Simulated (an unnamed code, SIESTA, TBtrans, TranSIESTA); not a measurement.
# Transport through two Au(100) faces with their outer planes 3.9 Å apart, part 3 of 4

A study of how the conductance of two Au(100) faces with their outer planes 3.9 Å apart changes with the level of theory. The current runs along the third cell vector; the first and last atoms are layers of the leads.

SIESTA 5.4.2, TranSIESTA 5.4.2, TBtrans 5.4.2 and the unnamed code; PBE, numerical atomic orbitals (DZP), PseudoDojo norm-conserving files converted to PSML; other levels are named step by step (the session's first sound run).

So far, transmission at the Fermi level: step 4 (transmission at zero bias, case PBE, DZP) 0.253; step 5 (unnamed code, PBE, case plane waves) 0.226. Also open channels of the lead: step 4 0.929.

## 6. Self-consistent junction, 0 V, case basis DZ

This step: PBE, numerical atomic orbitals (DZ), PseudoDojo norm-conserving files converted to PSML; open system by non-equilibrium Green functions (TranSIESTA 5.4.2).

Changed here: basis DZ. A smaller basis is cheaper as a rule and a larger one more complete; the conductance shows what that is worth. The electrode was run again at this level first.

Input file DEV.fdf:

```
SystemLabel DEV
NumberOfAtoms 12
NumberOfSpecies 1
%block ChemicalSpeciesLabel
  1 79 Au
%endblock ChemicalSpeciesLabel
LatticeConstant 1.0 Ang
%block LatticeVectors
  2.948635 0.000000 0.000000
  0.000000 2.948635 0.000000
  0.000000 0.000000 26.835000
%endblock LatticeVectors
AtomicCoordinatesFormat Ang
%block AtomicCoordinatesAndAtomicSpecies
  0.000000 0.000000 1.042500 1
  1.474318 1.474318 3.127500 1
  0.000000 0.000000 5.212500 1
  1.474318 1.474318 7.297500 1
  0.000000 0.000000 9.382500 1
  1.474318 1.474318 11.467500 1
  0.000000 0.000000 15.367500 1
  1.474318 1.474318 17.452500 1
  0.000000 0.000000 19.537500 1
  1.474318 1.474318 21.622500 1
  0.000000 0.000000 23.707500 1
  1.474318 1.474318 25.792500 1
%endblock AtomicCoordinatesAndAtomicSpecies
XC.Functional GGA
XC.Authors PBE
PAO.BasisSize DZ
PAO.EnergyShift 0.01 Ry
PAO.SplitNorm 0.15
Mesh.Cutoff 300 Ry
ElectronicTemperature 300 K
Spin non-polarized
MaxSCFIterations 200
SCF.MustConverge true
SCF.DM.Tolerance 0.002
SCF.H.Tolerance 0.03 eV
TS.SCF.DM.Tolerance 0.0001
TS.SCF.H.Tolerance 2.205e-04 Ry
SCF.Mixer.Method Pulay
SCF.Mixer.Weight 0.05
SCF.Mixer.History 10
WriteMullikenPop 1
%block kgrid.MonkhorstPack
  10 0 0 0.0
  0 10 0 0.0
  0 0 2 0.0
%endblock kgrid.MonkhorstPack
%block TS.Elecs
  Left
  Right
%endblock TS.Elecs
%block TS.Elec.Left
  HS ELEC.TSHS
  DM-init bulk
  chemical-potential Left
  semi-inf-direction -A3
  electrode-position 1
  bulk true
  Eta 0.0001 eV
  Out-of-core true
  tbt.Out-of-core false
%endblock TS.Elec.Left
%block TS.Elec.Right
  HS ELEC.TSHS
  DM-init bulk
  chemical-potential Right
  semi-inf-direction +A3
  electrode-position end -1
  bulk true
  Eta 0.0001 eV
  Out-of-core true
  tbt.Out-of-core false
%endblock TS.Elec.Right
%block TS.ChemPots
  Left
  Right
%endblock TS.ChemPots
%block TS.ChemPot.Left
  mu V/2
  contour.eq
    begin
      C-Left
      T-Left
    end
%endblock TS.ChemPot.Left
%block TS.Contour.C-Left
  part circle
  from -130.0 eV + V/2 to -10 kT + V/2
  points 40
  method g-legendre
%endblock TS.Contour.C-Left
%block TS.Contour.T-Left
  part tail
  from prev to inf
  points 10
  method g-fermi
%endblock TS.Contour.T-Left
%block TS.ChemPot.Right
  mu -V/2
  contour.eq
    begin
      C-Right
      T-Right
    end
%endblock TS.ChemPot.Right
%block TS.Contour.C-Right
  part circle
  from -130.0 eV - V/2 to -10 kT - V/2
  points 40
  method g-legendre
%endblock TS.Contour.C-Right
%block TS.Contour.T-Right
  part tail
  from prev to inf
  points 10
  method g-fermi
%endblock TS.Contour.T-Right
TS.Elecs.Neglect.Principal true
TS.Contours.Eq.Pole 2.5 eV
%block TS.Contours.nEq
  neq
%endblock TS.Contours.nEq
%block TS.Contour.nEq.neq
  part line
  from -|V|/2 - 5 kT to |V|/2 + 5 kT
  delta 0.02 eV
  method mid-rule
%endblock TS.Contour.nEq.neq
Diag.ParallelOverK true
SaveElectrostaticPotential true
DM.UseSaveDM true
SolutionMethod transiesta
TS.Voltage 0 eV
TS.SCF.dQ.Converge false
TS.Contours.nEq.Eta 0.005 eV
```

The run is started by

```console
$ OMP_NUM_THREADS=1 mpirun -n 4 siesta DEV.fdf > dz.scf0.out
```

The program printed:

```text
[...]
initatomlists: Number of atoms, orbitals, and projectors:     12   192   300
siesta: k-grid: Number of k-points = 116
ts: Voltage                                         =    0.0000 Volts
Attempting to read DM, EDM from TSDE file... Failed...
Attempting to read DM from file... Failed...
InitMesh: MESH = 32 x 32 x 288 = 294912
[...]
iscf     Eharris(eV)        E_KS(eV)     FreeEng(eV)     dDmax    Ef(eV) dHmax(eV)
[...]
ts-scf:    8   -58245.126557   -58245.098194   -58245.098194  0.002251 -1.185437  0.011979
[...]
ts-scf:   10   -58245.092127   -58245.092899   -58245.092899  0.000145 -1.185437  0.000266
ts-q:    76.121    76.140    -0.133    76.140    -0.133 -0.437E-02
ts-scf:   11   -58245.092913   -58245.092906   -58245.092906  0.000007 -1.185437  0.000245
[...]
SCF Convergence by DM+H criterion
max |DM_out - DM_in|         :     0.0000065819
max |H_out - H_in|      (eV) :     0.0002452338
     Q(TS) - Q(dev)          :    -0.0043698111
SCF cycle converged after 11 iterations
Total charge                  [Q]  :    227.99563
Excess charge                [dQ]  : -4.36981E-03
siesta:         Total =  -48357.106029
siesta:         Fermi =      -1.185437
Job completed
```

The open region is not held to a fixed charge; it ends 0.0044 electron under neutrality, which is small.

## 7. T(E) at 0 V, case basis DZ

This step: PBE, numerical atomic orbitals (DZ), PseudoDojo norm-conserving files converted to PSML; open system by non-equilibrium Green functions (TBtrans 5.4.2).

Input file TBT.fdf:

```
TS.Voltage 0 eV
%block TBT.k
  18 0 0 0.0
  0 18 0 0.0
  0 0 1 0.0
%endblock TBT.k
%block TBT.Contour.line
  from -1.02 eV to 1.02 eV
  delta 0.04 eV
  method mid-rule
%endblock TBT.Contour.line
TBT.T.Bulk true
TBT.DOS.Gf true
TBT.T.Eig 0
TBT.Elecs.Eta 0.0001 eV
%include DEV.fdf
```

The run is started by

```console
$ OMP_NUM_THREADS=1 mpirun -n 4 tbtrans TBT.fdf > dz.tbt0.out
```

The program printed:

```text
[set-up: chosen lines alone; mixer, timer, moment and ruler lines and repeats of a warning are left out throughout]
                           *  WELCOME TO TBtrans  *
reinit: Reading from file TBT.fdf
reinit: System Label: DEV
tbt: Number of transport k-points = 164
tbt: Electronic temperature (reference)             =  300.0000 K
tbt: No applied bias
tbt:           >> Electrodes <<
tbt: >> Left
tbt:   Chemical shift                               =    0.000000 eV
tbt:   Electronic temperature                       =  300.000000 K
[...]
tbt:   Chemical shift                               =    0.000000 eV
tbt:   Electronic temperature                       =  300.000000 K
tbt:   Electrode self-energy imaginary Eta          =  0.1000E-03 eV
ts:              >> TBtrans contour <<
 Left principal cell is perfect!
 Right principal cell is perfect!
Region (4): [A]-device
  [ 5 -- 8 ]
  [ 1 -- 4 ]
  [ 5 -- 6 ]
  [ 9 -- 12 ]
  [ 7 -- 8 ]
Region (3): [TRI] device region
tbt: Estimated file size of DEV.TBT.nc: 6.230 MB
[...]
Currents (ensure entire Fermi function window):
Left -> Right, V [V] / I [A]:  0.00000     V /  0.00000     A
Left -> Right, V [V] / P [W]:  0.00000     V /  0.00000     W
```

One spin. The transmission by energy, zero at the Fermi level:

```
energy (eV)  transmission
     -1.000         0.160
     -0.960         0.160
     -0.880         0.161
     -0.840         0.162
     -0.800         0.162
     -0.720         0.164
     -0.680         0.164
     -0.640         0.165
     -0.560         0.166
     -0.520         0.167
     -0.440         0.168
     -0.400         0.168
     -0.360         0.169
     -0.280         0.170
     -0.240         0.171
     -0.200         0.172
     -0.120         0.173
     -0.080         0.173
     -0.040         0.174
      0.000         0.174
      0.040         0.175
      0.080         0.175
      0.120         0.176
      0.200         0.177
      0.240         0.177
      0.280         0.178
      0.360         0.179
      0.400         0.179
      0.440         0.179
      0.520         0.180
      0.560         0.180
      0.640         0.181
      0.680         0.181
      0.720         0.181
      0.800         0.182
      0.840         0.182
      0.880         0.182
      0.960         0.182
      1.000         0.182
```

The conductance is 0.174 G0, 31 % under that of the case PBE, DZP. By hand: Mott's formula S = −(π²k²T/3e) d ln T/dE has the factor 7.33 µV/K × eV at 300 K; T(−0.05 eV) = 0.1737 and T(+0.05 eV) = 0.1749 give a slope of 0.0710 per eV and S ≈ -0.520 µV/K, against -0.529 from the full integral. Per area that is a resistance of 0.00644 Ω µm², or 5.28 fΩ m² once the contact resistance of the lead's 0.9700 channels (thermal mean) is taken off.

## 8. The junction at zero bias, case basis SZ

This step: PBE, numerical atomic orbitals (SZ), PseudoDojo norm-conserving files converted to PSML; open system by non-equilibrium Green functions (TranSIESTA 5.4.2).

Changed here: basis SZ. A smaller basis is cheaper as a rule and a larger one more complete; the conductance shows what that is worth. The electrode was run again at this level first.

DEV.fdf: that of step 6 with these lines changed.

```diff
@@ -29,3 +29,3 @@
 XC.Authors PBE
-PAO.BasisSize DZ
+PAO.BasisSize SZ
 PAO.EnergyShift 0.01 Ry
```

The run is started by

```console
$ OMP_NUM_THREADS=1 mpirun -n 4 siesta DEV.fdf > sz.scf0.out
```

The program printed:

```text
[...]
initatomlists: Number of atoms, orbitals, and projectors:     12   120   300
siesta: k-grid: Number of k-points = 116
ts: Voltage                                         =    0.0000 Volts
Attempting to read DM, EDM from TSDE file... Failed...
Attempting to read DM from file... Failed...
InitMesh: MESH = 32 x 32 x 288 = 294912
[...]
iscf     Eharris(eV)        E_KS(eV)     FreeEng(eV)     dDmax    Ef(eV) dHmax(eV)
[...]
ts-scf:    7   -58492.835187   -58492.741912   -58492.741912  0.013769  2.774694  0.172840
[...]
ts-scf:    9   -58492.735683   -58492.733450   -58492.733450  0.000290  2.774694  0.010066
ts-q:    75.890    75.941     0.091    75.941     0.091  0.134E-01
ts-scf:   10   -58492.732279   -58492.732902   -58492.732902  0.000078  2.774694  0.000287
[...]
SCF Convergence by DM+H criterion
max |DM_out - DM_in|         :     0.0000780851
max |H_out - H_in|      (eV) :     0.0002868577
     Q(TS) - Q(dev)          :     0.0134056328
SCF cycle converged after 10 iterations
Total charge                  [Q]  :    228.01341
Excess charge                [dQ]  :  1.34056E-02
siesta:         Total =  -48319.345706
siesta:         Fermi =       2.774694
Job completed
```

The open region is not held to a fixed charge; it ends 0.013 electron over neutrality, which is small.

## 9. T(E) at 0 V, case basis SZ

This step: PBE, numerical atomic orbitals (SZ), PseudoDojo norm-conserving files converted to PSML; open system by non-equilibrium Green functions (TBtrans 5.4.2).

TBT.fdf is that of step 7.

The run is started by

```console
$ OMP_NUM_THREADS=1 mpirun -n 4 tbtrans TBT.fdf > sz.tbt0.out
```

The program printed:

```text
[set-up: chosen lines alone; mixer, timer, moment and ruler lines and repeats of a warning are left out throughout]
                           *  WELCOME TO TBtrans  *
reinit: Reading from file TBT.fdf
reinit: System Label: DEV
tbt: Number of transport k-points = 164
tbt: Electronic temperature (reference)             =  300.0000 K
tbt: No applied bias
tbt:           >> Electrodes <<
tbt: >> Left
tbt:   Chemical shift                               =    0.000000 eV
tbt:   Electronic temperature                       =  300.000000 K
[...]
tbt:   Chemical shift                               =    0.000000 eV
tbt:   Electronic temperature                       =  300.000000 K
tbt:   Electrode self-energy imaginary Eta          =  0.1000E-03 eV
ts:              >> TBtrans contour <<
 Left principal cell is perfect!
 Right principal cell is perfect!
Region (4): [A]-device
  [ 5 -- 8 ]
  [ 1 -- 4 ]
  [ 5 -- 6 ]
  [ 9 -- 12 ]
  [ 7 -- 8 ]
Region (3): [TRI] device region
tbt: Estimated file size of DEV.TBT.nc: 3.932 MB
[...]
Currents (ensure entire Fermi function window):
Left -> Right, V [V] / I [A]:  0.00000     V /  0.00000     A
Left -> Right, V [V] / P [W]:  0.00000     V /  0.00000     W
```

Hardware: 4 MPI ranks.

One spin. Table of transmission by energy, zero at the Fermi level:

energy (eV), transmission and a bar from the least value:
```
   -1.000     0.0362 ##############################
   -0.920     0.0362 #############################
   -0.800     0.0362 #############################
   -0.720     0.0362 ############################
   -0.600     0.0362 ############################
   -0.520     0.0362 ############################
   -0.440     0.0362 ###########################
   -0.320     0.0362 ###########################
   -0.240     0.0361 ###########################
   -0.160     0.0361 ##########################
   -0.040     0.0361 ##########################
    0.000     0.0361 ##########################
    0.040     0.0361 #########################
    0.160     0.0361 ########################
    0.240     0.0361 #######################
    0.320     0.0360 ######################
    0.440     0.0360 ####################
    0.520     0.0359 ###################
    0.600     0.0359 ################
    0.720     0.0357 #############
    0.800     0.0357 ##########
    0.920     0.0355 ####
    1.000     0.0354
```

The conductance is 0.0361 G0, 0.14 times that of the case PBE, DZP. Per area that is a resistance of 0.0311 Ω µm².

## 10. The junction at zero bias, case energy shift 0.02 Ry

This step: PBE, numerical atomic orbitals (DZP), PseudoDojo norm-conserving files converted to PSML; open system by non-equilibrium Green functions (TranSIESTA 5.4.2).

Changed here: energy shift 0.02 Ry. The energy shift sets how far the orbitals reach: a smaller one gives longer tails, which matter for tunnelling. The electrode was run again at this level first.

DEV.fdf: that of step 8 with these lines changed.

```diff
@@ -29,4 +29,4 @@
 XC.Authors PBE
-PAO.BasisSize SZ
-PAO.EnergyShift 0.01 Ry
+PAO.BasisSize DZP
+PAO.EnergyShift 0.02 Ry
 PAO.SplitNorm 0.15
```

The run is started by

```console
$ OMP_NUM_THREADS=1 mpirun -n 4 siesta DEV.fdf > short.scf0.out
```

The program printed:

```text
[...]
initatomlists: Number of atoms, orbitals, and projectors:     12   228   300
siesta: k-grid: Number of k-points = 116
ts: Voltage                                         =    0.0000 Volts
Attempting to read DM, EDM from TSDE file... Failed...
Attempting to read DM from file... Failed...
InitMesh: MESH = 32 x 32 x 288 = 294912
[...]
iscf     Eharris(eV)        E_KS(eV)     FreeEng(eV)     dDmax    Ef(eV) dHmax(eV)
[...]
ts-scf:    7   -58153.584122   -58153.582319   -58153.582319  0.000942 -1.482484  0.032530
[...]
mix: Pulay -- inversion failed, > SVD [rank/size] 6 / 8
ts-q:    75.304    75.304     0.697    75.304     0.697  0.156E-02
ts-scf:   10   -58153.581672   -58153.581328   -58153.581328  0.000079 -1.482484  0.000592
[...]
SCF Convergence by DM+H criterion
max |DM_out - DM_in|         :     0.0000788082
max |H_out - H_in|      (eV) :     0.0005917107
     Q(TS) - Q(dev)          :     0.0015588412
SCF cycle converged after 10 iterations
Total charge                  [Q]  :    228.00156
Excess charge                [dQ]  :  1.55884E-03
siesta:         Total =  -48362.002638
siesta:         Fermi =      -1.482484
Job completed
```

The open region is not held to a fixed charge; it ends 0.0016 electron over neutrality, which is small.

## 11. T(E) at 0 V, case energy shift 0.02 Ry

This step: PBE, numerical atomic orbitals (DZP), PseudoDojo norm-conserving files converted to PSML; open system by non-equilibrium Green functions (TBtrans 5.4.2).

TBT.fdf is that of step 9.

The run is started by

```console
$ OMP_NUM_THREADS=1 mpirun -n 4 tbtrans TBT.fdf > short.tbt0.out
```

The program printed:

```text
[set-up: chosen lines alone; mixer, timer, moment and ruler lines and repeats of a warning are left out throughout]
                           *  WELCOME TO TBtrans  *
reinit: Reading from file TBT.fdf
reinit: System Label: DEV
tbt: Number of transport k-points = 164
tbt: Electronic temperature (reference)             =  300.0000 K
tbt: No applied bias
tbt:           >> Electrodes <<
tbt: >> Left
tbt:   Chemical shift                               =    0.000000 eV
tbt:   Electronic temperature                       =  300.000000 K
[...]
tbt:   Chemical shift                               =    0.000000 eV
tbt:   Electronic temperature                       =  300.000000 K
tbt:   Electrode self-energy imaginary Eta          =  0.1000E-03 eV
ts:              >> TBtrans contour <<
 Left principal cell is perfect!
 Right principal cell is perfect!
Region (4): [A]-device
  [ 5 -- 8 ]
  [ 1 -- 4 ]
  [ 5 -- 6 ]
  [ 9 -- 12 ]
  [ 7 -- 8 ]
Region (4): [TRI] device region
tbt: Estimated file size of DEV.TBT.nc: 7.379 MB
[...]
Currents (ensure entire Fermi function window):
Left -> Right, V [V] / I [A]:  0.00000     V /  0.00000     A
Left -> Right, V [V] / P [W]:  0.00000     V /  0.00000     W
```

One spin. Table of transmission by energy, zero at the Fermi level:

energy (eV), transmission and a bar from the least value:
```
   -1.000      0.198 #
   -0.960      0.195 
   -0.880      0.195 
   -0.840      0.197 #
   -0.800      0.198 #
   -0.720      0.202 ##
   -0.680      0.204 ###
   -0.640      0.205 ####
   -0.560      0.209 #####
   -0.520      0.211 ######
   -0.440      0.214 #######
   -0.400      0.216 ########
   -0.360      0.218 ########
   -0.280      0.221 #########
   -0.240      0.223 ##########
   -0.200      0.225 ###########
   -0.120      0.229 ############
   -0.080      0.231 #############
   -0.040      0.233 #############
    0.000      0.234 ##############
    0.040      0.236 ###############
    0.080      0.238 ###############
    0.120      0.240 ################
    0.200      0.244 ##################
    0.240      0.246 ##################
    0.280      0.249 ###################
    0.360      0.253 #####################
    0.400      0.255 #####################
    0.440      0.257 ######################
    0.520      0.260 #######################
    0.560      0.262 ########################
    0.640      0.264 #########################
    0.680      0.265 #########################
    0.720      0.266 #########################
    0.800      0.269 ##########################
    0.840      0.271 ###########################
    0.880      0.273 ############################
    0.960      0.278 #############################
    1.000      0.279 ##############################
```

The conductance is 0.235 G0, 7.3 % under that of the case PBE, DZP. The thermopower is negative, since T(E) rises through the Fermi level. By hand: Mott's formula S = −(π²k²T/3e) d ln T/dE has the factor 7.33 µV/K × eV at 300 K; T(−0.05 eV) = 0.2321 and T(+0.05 eV) = 0.2369 give a slope of 0.204 per eV and S ≈ -1.49 µV/K, against -1.49 from the full integral. Per area that is a resistance of 0.00479 Ω µm², or 3.58 fΩ m² once the contact resistance of the lead's 0.9309 channels (thermal mean) is taken off.

## 12. Self-consistent junction, 0 V, case basis TZP

This step: PBE, numerical atomic orbitals (TZP), PseudoDojo norm-conserving files converted to PSML; open system by non-equilibrium Green functions (TranSIESTA 5.4.2).

Changed here: basis TZP. A smaller basis is cheaper as a rule and a larger one more complete; the conductance shows what that is worth. The electrode was run again at this level first.

DEV.fdf: that of step 10 with these lines changed.

```diff
@@ -29,4 +29,4 @@
 XC.Authors PBE
-PAO.BasisSize DZP
-PAO.EnergyShift 0.02 Ry
+PAO.BasisSize TZP
+PAO.EnergyShift 0.01 Ry
 PAO.SplitNorm 0.15
```

The run is started by

```console
$ OMP_NUM_THREADS=1 mpirun -n 4 siesta DEV.fdf > tzp.scf0.out
```

The program printed:

```text
[...]
initatomlists: Number of atoms, orbitals, and projectors:     12   300   300
siesta: k-grid: Number of k-points = 116
ts: Voltage                                         =    0.0000 Volts
Attempting to read DM, EDM from TSDE file... Failed...
Attempting to read DM from file... Failed...
InitMesh: MESH = 32 x 32 x 288 = 294912
[...]
iscf     Eharris(eV)        E_KS(eV)     FreeEng(eV)     dDmax    Ef(eV) dHmax(eV)
[...]
ts-scf:    9   -58151.734739   -58151.598099   -58151.598099  0.003056 -2.262701  0.121773
mix: Pulay -- inversion failed, > SVD [rank/size] 5 / 8
[...]
ts-scf:   11   -58151.495099   -58151.499931   -58151.499931  0.000121 -2.262701  0.002720
ts-q:    75.359    75.362     0.640    75.362     0.640  0.578E-03
ts-scf:   12   -58151.501351   -58151.500638   -58151.500638  0.000027 -2.262701  0.002128
[...]
SCF Convergence by DM+H criterion
max |DM_out - DM_in|         :     0.0000265771
max |H_out - H_in|      (eV) :     0.0021280286
     Q(TS) - Q(dev)          :     0.0005778716
SCF cycle converged after 12 iterations
Total charge                  [Q]  :    228.00058
Excess charge                [dQ]  :  5.77872E-04
siesta:         Total =  -48377.072997
siesta:         Fermi =      -2.262701
Job completed
```

The open region is not held to a fixed charge; it ends 5.8e-4 electron over neutrality, which is small.

(Part 3 of 4 ends here.)

[Logs are printed without paths, hosts, clocks, repeated set-up lines and the standing remarks that a program may print on its own settings, such as how far it seeks lower states.]

[Hosts, paths, dates, database ids (printed as entryN), source tags and the programs' standing remarks are cut or masked in the printed files.]

[The hand estimate by Mott's formula is printed only where it lies within 25 % of the full integral.]
